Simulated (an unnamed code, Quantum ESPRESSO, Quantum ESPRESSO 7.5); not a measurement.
# Thickness dependence of honeycomb GaAs

Aim: screening, gap and ionisation potential of honeycomb GaAs against the number of layers.

Method: plane-wave DFT, vdW-DF-cx, GBRV ultrasoft pseudopotentials made under PBE (geometry by the unnamed code with PAW datasets; geometry under PBE and PBE-D3(BJ)), in Quantum ESPRESSO 7.5.

## 1. The structure

The cell holds 2 atoms: 1 As and 1 Ga. Cell: a = 4.050 Å, b = 4.050 Å, c = 17.580 Å, α = 90.0°, β = 90.0°, γ = 120.0°. It derives from GaAs. Vacuum lies along c.

As a file:

```cif
data_structure
_symmetry_space_group_name_H-M 'P 1'
_symmetry_Int_Tables_number 1
_cell_length_a 4.0500
_cell_length_b 4.0500
_cell_length_c 17.5800
_cell_angle_alpha 90.000
_cell_angle_beta 90.000
_cell_angle_gamma 120.000
_cell_volume 249.72
loop_
_atom_site_label
_atom_site_type_symbol
_atom_site_fract_x
_atom_site_fract_y
_atom_site_fract_z
_atom_site_occupancy
As1 As 0.66667 0.33333 0.48350 1
Ga2 Ga 0.33333 0.66667 0.51650 1
```

This sheet is a model structure: its symmetry is held, and its stability is not tested here.

## 2. Relaxation with the unnamed code, 1 layer

A relaxation in the unnamed code fixes the structure of this slab for the runs on it.

Contents of input.yaml:

```yaml
crystal:
  lattice:
    - [4.05, 0.0, 0.0]
    - [-2.025, 3.5074028853, 0.0]
    - [0.0, 0.0, 17.58]
  atoms:
    - { symbol: As, position: [0.6666666667, 0.3333333333, 0.4835039818] }
    - { symbol: Ga, position: [0.3333333333, 0.6666666667, 0.5164960182] }
kpoints:
  mp_grid: { grid: [6, 6, 1] }
hamiltonian:
  xc: pbe
scf:
  occupations: { method: fermi_dirac, width: 0.05 }
  convergence: { dr2_threshold: 1.0e-08 }
efield:
  axis: 3
  dipole_correction: true
  ramp_position: 0.97
  ramp_width: 0.04
relax:
  f_tol: 0.01
  cell: { fix: [c, alpha, beta] }
output:
  write_potential: true
  write_density: true
  volumetric_format: npy
```

Command:

```
$ dft run input.yaml --threads 4 --pin off --max-ram 8192MiB --backend cpu --events-out ev --progress --plain --runs-dir out
```

Numbers of over 12 decimals in the logs are rounded to 6 here.

The log of the run:

```text
Warning: relax.cell: scf.convergence.dr2_threshold = 1e-8 eV is looser than the 2e-10 eV advised for a relaxation that steers and ends on the stress (1e-10 eV for each atom of the cell: 2). What an SCF threshold leaves in a stress goes as its square root, and in the free energy as the threshold itself, and one threshold admits the most on a small cell: [figures from the program's tests cut] Set scf.convergence.dr2_threshold to 2e-10 eV or tighter. The threshold is an SCF's pass mark: one that does not reach it within its budget of iterations ends unconverged, or closes short of it on a stop that the run arms, and scf.convergence.dr2_threshold's page says what that costs each kind of run
Engine: dft, x86_64-unknown-linux-gnu
Pseudopotentials: kind: paw
Pseudopotential: As, paw, valence charge 15, recommended cutoff 420 eV (normal), As.paw
Pseudopotential: Ga, paw, valence charge 13, recommended cutoff 420 eV (normal), Ga.paw
Functional definition: PBE
  parameter kappa = 0.804
  parameter beta = 0.066725
  exchange = pbe_x(kappa = kappa, mu = beta*pi^2/3)
  correlation = pbe_c(beta = beta)
Crystal: 2 atoms, lattice volume = 249.724 Å³
Basis set: ecut = 420 eV, 4907 PW (Γ), exchange–correlation on 60×60×240 points (8 copies of the dense FFT grid, shifted against one another)
Bands: 18, of which v1, the nominal top of the filled ones, is band 14 counted from 1 (13 counted from 0)
Symmetry: 6 space group operations
Space group: P3m1 (ITA 156), of the structure as read, at distance tolerance 6.3e-5 Å
k-points: 7 of 36 (time reversal used)
Non-local potential: As, projectors of the file, l = 0: 2, l = 1: 2, l = 2: 3, l = 3: 1
Non-local potential: Ga, projectors of the file, l = 0: 2, l = 1: 2, l = 2: 3, l = 3: 1
PAW form: soft (Blöchl's): semilocal exchange-correlation on the pseudo side does not see the compensation charge
PAW one-centre angular grid: As, 590 points (default); XC on 64 Gauss nodes
PAW one-centre angular grid: Ga, 590 points (default); XC on 64 Gauss nodes
Initial density: superposition of atomic densities (neutral atoms: chi_scale 0, normalization atom), corrected by the library's trained network
Initial wavefunctions: pseudopotential atomic-orbital guess
Functional: x = pbe(κ = 0.804, μ = 0.219515), c = pbe(β = 0.066725)
SCF iter   1: F=—  HF=-8639.036608 eV  |F-HF|=—  |Δ(HF+E_count)|=         —  Δρ=1.38e-3  dr2=6.73e-3  ethr=1.77e-3  p=0.039 e·Å  D=2.80e-2 V/Å  ΔV_dip=-0.49 eV  dr2_dipole=1.05e-4  V_vac-E_F(+/−)=4.26/4.75 eV  ⟨swp⟩=6.7  Hψ=662  notcnv=0
efield: sawtooth ramp at fractional position 0.9700 (set: `efield.ramp_position`, or a place that a band, a saddle search or an elastic batch's reference lends), width 0.0400; the density the first Hamiltonian is built on has a dipole p = 0.039 e·Å; the dipole correction subtracts the counter field D = 2.80e-2 V/Å, which shifts the + side's vacuum level by -0.49 eV against the − side's; the planar-averaged density in the ramp window peaks in size at 3.8e-5 e/Å³
preconditioner: auto → Resta (q_TF=auto, 1.895 Å⁻¹)  ε∞=1.5  [insulator: Δε(μ)=1.070 eV  Ē_g=14.297 eV  σ=0.050 eV  W_gap=1.00  n_scr=28 (ndim 8)  ℏωp=10.0 eV  f_vac=0.743  D(μ)=0.00/eV (n_scr^D=0)  ε∞_Penn≈1.5  vacuum switching on, ρ_ref=1.5e-2 e/Å³]
SCF iter   2: F=—  HF=-8639.036711 eV  |F-HF|=—  |Δ(HF+E_count)|=   1.03e-4  Δρ=6.22e-4  dr2=1.28e-3  ethr=2.40e-5  p=0.049 e·Å  D=3.52e-2 V/Å  ΔV_dip=-0.62 eV  dr2_dipole=8.78e-5  V_vac-E_F(+/−)=4.26/4.88 eV  ⟨swp⟩=2.3  Hψ=240  notcnv=0
SCF iter   3: F=—  HF=-8639.038037 eV  |F-HF|=—  |Δ(HF+E_count)|=   1.33e-3  Δρ=3.25e-4  dr2=1.05e-3  ethr=4.59e-6  p=0.062 e·Å  D=4.47e-2 V/Å  ΔV_dip=-0.79 eV  dr2_dipole=1.49e-4  V_vac-E_F(+/−)=4.21/5.00 eV  ⟨swp⟩=2.9  Hψ=224  notcnv=0
SCF iter   4: F=—  HF=-8639.037827 eV  |F-HF|=—  |Δ(HF+E_count)|=   2.10e-4  Δρ=1.13e-4  dr2=2.94e-5  ethr=3.76e-6  p=0.058 e·Å  D=4.21e-2 V/Å  ΔV_dip=-0.74 eV  dr2_dipole=1.40e-6  V_vac-E_F(+/−)=4.24/4.98 eV  ⟨swp⟩=3.0  Hψ=204  notcnv=0
SCF iter   5: F=—  HF=-8639.037891 eV  |F-HF|=—  |Δ(HF+E_count)|=   6.37e-5  Δρ=4.80e-5  dr2=7.42e-6  ethr=1.05e-7  p=0.059 e·Å  D=4.28e-2 V/Å  ΔV_dip=-0.75 eV  dr2_dipole=6.64e-7  V_vac-E_F(+/−)=4.24/4.99 eV  ⟨swp⟩=2.1  Hψ=205  notcnv=0
SCF iter   6: F=—  HF=-8639.037905 eV  |F-HF|=—  |Δ(HF+E_count)|=   1.43e-5  Δρ=1.00e-5  dr2=3.83e-7  ethr=2.65e-8  p=0.059 e·Å  D=4.27e-2 V/Å  ΔV_dip=-0.75 eV  dr2_dipole=4.65e-9  V_vac-E_F(+/−)=4.24/4.99 eV  ⟨swp⟩=2.4  Hψ=220  notcnv=0
SCF iter   7: F=—  HF=-8639.037906 eV  |F-HF|=—  |Δ(HF+E_count)|=   4.04e-7  Δρ=3.10e-6  dr2=1.97e-8  ethr=1.37e-9  p=0.059 e·Å  D=4.27e-2 V/Å  ΔV_dip=-0.75 eV  dr2_dipole=6.58e-10  V_vac-E_F(+/−)=4.24/4.99 eV  ⟨swp⟩=2.0  Hψ=217  notcnv=0
SCF iter   8: F=-8639.037906 eV  HF=-8639.037906 eV  |F-HF|=2.14e-8  |Δ(HF+E_count)|=   2.40e-7  Δρ=7.36e-7  dr2=2.14e-9  ethr=3.57e-11  p=0.059 e·Å  D=4.26e-2 V/Å  ΔV_dip=-0.75 eV  dr2_dipole=2.99e-11  V_vac-E_F(+/−)=4.24/4.99 eV  ⟨swp⟩=8.4  Hψ=734  notcnv=0
SCF 1 converged in 8 iterations: F = -8639.037906 eV  dr2 = 2.14e-9
  greatest PAW one-centre occupation: 0.999 electrons in one spin orbital (limit 2), on the As atom at site 0 (counted from 0), in its partial waves of l = 2
relax step   1: F+E_penalty+E_count = -8639.03790592 eV  Δ(F+E_penalty+E_count) = +0.000e0 eV  max|allowed force component| = 3.810e-3 eV/Å  Δτ_max = 0.0000 Å  P = -0.045 GPa  Ω = 249.724 Å³  fix = [c, alpha, beta]  reactions: c -0.001 GPa  (8 SCF iters, accepted)
Crystal: 2 atoms, lattice volume = 249.162 Å³
Initial density: handed on by an earlier stage of this run
Initial wavefunctions: those handed on with the density
iter 1 solved again at ethr=8.83e-8 eV; its pass at ethr=3.10e-3 eV (dr2=2.47e-5 eV) is discarded
SCF iter   1: F=—  HF=-8639.038073 eV  |F-HF|=—  |Δ(HF+E_count)|=         —  Δρ=7.15e-5  dr2=2.64e-5  ethr=8.83e-8  p=0.059 e·Å  D=4.26e-2 V/Å  ΔV_dip=-0.75 eV  dr2_dipole=9.79e-7  V_vac-E_F(+/−)=4.24/4.99 eV  ⟨swp⟩=2.3  Hψ=733  notcnv=0
efield: sawtooth ramp at fractional position 0.9700 (set: `efield.ramp_position`, or a place that a band, a saddle search or an elastic batch's reference lends), width 0.0400; the density the first Hamiltonian is built on has a dipole p = 0.059 e·Å; the dipole correction subtracts the counter field D = 4.26e-2 V/Å, which shifts the + side's vacuum level by -0.75 eV against the − side's; the planar-averaged density in the ramp window peaks in size at 5.1e-6 e/Å³
preconditioner: auto → Resta (q_TF=auto, 1.895 Å⁻¹)  ε∞=1.5  [insulator: Δε(μ)=1.112 eV  Ē_g=14.371 eV  σ=0.050 eV  W_gap=1.00  n_scr=28 (ndim 8)  ℏωp=10.0 eV  f_vac=0.743  D(μ)=0.00/eV (n_scr^D=0)  ε∞_Penn≈1.5  vacuum switching on, ρ_ref=1.5e-2 e/Å³]
SCF iter   2: F=—  HF=-8639.038071 eV  |F-HF|=—  |Δ(HF+E_count)|=   2.42e-6  Δρ=3.55e-5  dr2=6.58e-6  ethr=8.83e-8  p=0.059 e·Å  D=4.31e-2 V/Å  ΔV_dip=-0.76 eV  dr2_dipole=6.04e-7  V_vac-E_F(+/−)=4.23/4.98 eV  ⟨swp⟩=2.0  Hψ=153  notcnv=0
SCF iter   3: F=—  HF=-8639.038073 eV  |F-HF|=—  |Δ(HF+E_count)|=   2.40e-6  Δρ=1.87e-5  dr2=3.68e-6  ethr=2.35e-8  p=0.059 e·Å  D=4.27e-2 V/Å  ΔV_dip=-0.75 eV  dr2_dipole=6.17e-7  V_vac-E_F(+/−)=4.23/4.98 eV  ⟨swp⟩=3.0  Hψ=231  notcnv=0
SCF iter   4: F=—  HF=-8639.038072 eV  |F-HF|=—  |Δ(HF+E_count)|=   8.15e-7  Δρ=4.51e-6  dr2=3.43e-8  ethr=1.31e-8  p=0.059 e·Å  D=4.29e-2 V/Å  ΔV_dip=-0.75 eV  dr2_dipole=3.19e-11  V_vac-E_F(+/−)=4.22/4.98 eV  ⟨swp⟩=2.0  Hψ=141  notcnv=0
SCF iter   5: F=-8639.038072 eV  HF=-8639.038072 eV  |F-HF|=4.69e-9  |Δ(HF+E_count)|=   2.64e-8  Δρ=1.14e-6  dr2=2.64e-9  ethr=3.57e-11  p=0.059 e·Å  D=4.29e-2 V/Å  ΔV_dip=-0.75 eV  dr2_dipole=3.82e-11  V_vac-E_F(+/−)=4.22/4.98 eV  ⟨swp⟩=8.4  Hψ=731  notcnv=0
SCF 2 converged in 5 iterations: F = -8639.038072 eV  dr2 = 2.64e-9
relax step   2: F+E_penalty+E_count = -8639.03807245 eV  Δ(F+E_penalty+E_count) = -1.665e-4 eV  max|allowed force component| = 5.513e-3 eV/Å  Δτ_max = 0.0014 Å  P = -0.017 GPa  Ω = 249.162 Å³  energy of the carried Pulay correction = +2.010e-5 eV  fix = [c, alpha, beta]  reactions: c -0.002 GPa  (5 SCF iters, accepted)
Initial wavefunctions: pseudopotential atomic-orbital guess (no wavefunctions were taken with the density)
iter 1 solved again at ethr=2.40e-7 eV; its pass at ethr=3.10e-3 eV (dr2=6.72e-5 eV) is discarded
SCF iter   1: F=—  HF=-8639.038040 eV  |F-HF|=—  |Δ(HF+E_count)|=         —  Δρ=1.56e-6  dr2=4.20e-9  ethr=2.40e-7  p=0.059 e·Å  D=4.29e-2 V/Å  ΔV_dip=-0.75 eV  dr2_dipole=9.07e-11  V_vac-E_F(+/−)=4.22/4.98 eV  ⟨swp⟩=3.1  Hψ=1015  notcnv=0
efield: sawtooth ramp at fractional position 0.9700 (set: `efield.ramp_position`, or a place that a band, a saddle search or an elastic batch's reference lends), width 0.0400; the density the first Hamiltonian is built on has a dipole p = 0.059 e·Å; the dipole correction subtracts the counter field D = 4.29e-2 V/Å, which shifts the + side's vacuum level by -0.75 eV against the − side's; the planar-averaged density in the ramp window peaks in size at 5.1e-6 e/Å³
eigensolver tolerance schedule: the retry pair's looser diagonalisation over-reported the residual by 15993.53 of it (diagonalisation noise at an unbounded share of the residual, at the tolerance the schedule requests for it); recorded, not acted on — ethr = c·dr2/N_el stays at c = 1.0e-1
preconditioner: auto → Resta (q_TF=auto, 1.895 Å⁻¹)  ε∞=1.5  [insulator: Δε(μ)=1.114 eV  Ē_g=14.368 eV  σ=0.050 eV  W_gap=1.00  n_scr=28 (ndim 8)  ℏωp=10.0 eV  f_vac=0.743  D(μ)=0.00/eV (n_scr^D=0)  ε∞_Penn≈1.5  vacuum switching on, ρ_ref=1.5e-2 e/Å³]
SCF iter   2: F=—  HF=-8639.038050 eV  |F-HF|=—  |Δ(HF+E_count)|=   9.52e-6  Δρ=1.05e-6  dr2=2.00e-9  ethr=1.50e-11  p=0.059 e·Å  D=4.29e-2 V/Å  ΔV_dip=-0.75 eV  dr2_dipole=5.04e-11  V_vac-E_F(+/−)=4.22/4.98 eV  ⟨swp⟩=12.4  Hψ=924  notcnv=0
SCF iter   3: F=-8639.038050 eV  HF=-8639.038050 eV  |F-HF|=1.78e-10  |Δ(HF+E_count)|=   1.98e-9  Δρ=3.43e-7  dr2=7.21e-10  ethr=7.13e-12  p=0.059 e·Å  D=4.29e-2 V/Å  ΔV_dip=-0.75 eV  dr2_dipole=1.15e-10  V_vac-E_F(+/−)=4.22/4.98 eV  ⟨swp⟩=5.0  Hψ=681  notcnv=0
SCF 3 converged in 3 iterations: F = -8639.038050 eV  dr2 = 7.21e-10
relax step   3: F+E_penalty+E_count = -8639.03804968 eV  Δ(F+E_penalty+E_count) = +2.277e-5 eV  max|allowed force component| = 5.502e-3 eV/Å  Δτ_max = 0.0000 Å  P = -0.017 GPa  Ω = 249.162 Å³  fix = [c, alpha, beta]  reactions: c -0.002 GPa  stress off target by 2.48e-2 GPa on what of the cell is left free  SCF on the basis re-selected at this cell (its energy is not comparable with the rows above)  (3 SCF iters)
basis re-selected at this cell: Δ(F+E_penalty+E_count) = +2.277e-5 eV, ΔP = +0.000 GPa vs the last step (what re-selecting the basis moved, of the pressure what is left beyond the Pulay correction that the steps carried, after the strain that the cell walked since its last selection, with what the two solves' SCF thresholds leave and, on support functions, any second-order correction that the steps lacked; it is no m [...]
SCF converged after 3 iterations
Free energy (F): -8639.038050 eV
Harris-Foulkes:  -8639.038050 eV  (|F-HF|=1.78e-10)
Internal energy: -8639.038048 eV  (E = F + TS)
E sigma→0 (E₀):  -8639.038049 eV
Entropy (-TS):   -0.000001 eV (-0.001 meV/atom)
Fermi energy:    -2.283574 eV
Dipole field:    D = 0.042919 V/Å  (p = 0.059097 e·Å, saw-weighted, corrected)
Work function:   Φ+ = 4.2245 eV   Φ− = 4.9791 eV
Levels:          The Fermi level and band energies are counted from a zero that moves with the ramp; work functions are not
--- Per-component energies (eV) ---
  E_band       = -603.106207
  E_kinetic    = 216.813315
  E_local      = -15357.068281  (includes V_loc(G=0)·N_el)
  E_nonlocal   = -246.891849
  E_hartree    = 7548.305448
  E_xc         = -147.067417
  E_vxc        = -135.368609  (∫ρ·V_xc dr)
  E_paw        = -3822.734497  (= ΣΔE_a)
  E_vpaw       = -177.017429  (= ΣTr[D̂ρ^β])
  E_aug_tail   = -0.000122  (compensation charges beyond the density's cutoff)
  E_efield     = 0.001268  (sawtooth field / dipole correction)
  E_vefield    = -0.183714  (∫n·V_field dr)
  E_ewald      = 3169.604088
  E_smearing   = -0.000001  (= −TS)
  E_closure    = -0.000000  (closes the sum)
  Σ components = -8639.038050   (vs F -8639.038050, Δ=0.00e0)
--- Forces (eV/Å), atoms counted from 1 ---
  atom   1  As     0.00000000     0.00000000     0.00549767
  atom   2  Ga     0.00000000    -0.00000000    -0.00550698
  max |Σ_I F_I| component: 9.32e-6 eV/Å
--- Stress (GPa, compression-positive) ---
       -0.024760      -0.000000      -0.000000
        0.000000      -0.024760      -0.000000
       -0.000000      -0.000000      -0.002068
  P = ⅓ Tr σ = -0.0172 GPa (-0.172 kbar)
--- Band table (eV; the first three rows and the last of 7) ---
  k-point 0: bands = [... 10 lower, -13.9434, -5.3370, -2.9801, -2.9801, -1.7461, 0.5399, 2.1583, 2.1583]
  k-point 1: bands = [... 10 lower, -13.6905, -5.7978, -4.3417, -3.4317, -0.3652, 0.7434, 2.0940, 2.5000]
  k-point 2: bands = [... 10 lower, -13.0310, -7.7231, -4.1024, -3.9225, -0.6094, 0.3334, 2.5820, 3.4854]
  k-point 6: bands = [... 10 lower, -12.2846, -8.7667, -5.9769, -2.8601, -1.0432, 2.5856, 3.6136, 4.2793]
--- Relaxed structure (2 steps of the walk, 2 accepted, 1 SCFs on fresh bases) ---
  F+E_penalty+E_count = -8639.03804968 eV   max|allowed force component| = 5.502e-3 eV/Å   (the final SCF, on the basis selected at the relaxed cell)
  cell:  # Å, volume = 249.1618 Å³
    - [4.045442, 0.0, 0]
    - [-2.022721, 3.503456, 0]
    - [0, 0, 17.58]
  atoms:
    - { symbol: As, position: [0.666667, 0.333333, 0.483424] }
    - { symbol: Ga, position: [0.333333, 0.666667, 0.516576] }
```

It took 3.7 s on 4 threads of Intel Xeon Platinum 8259CL at 2.50GHz (Skylake/Cascade Lake), shared host; peak memory 0.55 GiB.

The steps of the relaxation:

| step | energy less that of the first step (eV) | largest force component (eV/Å) | pressure (GPa) | volume (Å³) |
| --- | --- | --- | --- | --- |
| 1 | 0.0000 | 0.0038 | -0.04 | 249.72 |
| 2 | -0.0002 | 0.0055 | -0.02 | 249.16 |
| 3* | -0.0001 | 0.0055 | -0.02 | 249.16 |

Relaxation steps marked * repeat the geometry before them on a plane-wave basis chosen anew for their cell, so energy and pressure can jump there.

| cell as run | before | after | change |
| --- | --- | --- | --- |
| a (Å) | 4.050 | 4.045 | -0.1 % |
| b (Å) | 4.050 | 4.045 | -0.1 % |

The relaxed structure:

```
As Ga
1.0
     4.04544    0.00000    0.00000
    -2.02272    3.50346    0.00000
     0.00000    0.00000   17.58000
As Ga
1 1
Direct
  0.66667 0.33333 0.48342
  0.33333 0.66667 0.51658
```

Numbers from this step:

| Item | Value |
| --- | --- |
| free energy | -8639.0380 eV |
| Fermi energy | -2.284 eV |
| gap by band count | 1.114 eV |
| symmetry operations | 6 |
| dipole along the normal | 0.05910 e·Å |
| vacuum level at the upper face over a Fermi level inside the gap | 4.225 eV |
| vacuum level at the lower face over a Fermi level inside the gap | 4.979 eV |

(Part 1 of 8 ends here.)

[Logs are printed without paths, hosts, clocks, repeated set-up lines and the standing remarks that a program may print on its own settings, such as how far it seeks lower states.]

[Hosts, paths, dates, database ids (printed as entryN), source tags and the programs' standing remarks are cut or masked in the printed files.]

[Maps of the electrostatic potential energy from the unnamed code leave out the sawtooth potential of an applied field or a dipole correction, so their vacuum need not be flat; planar profiles and work functions include it.]
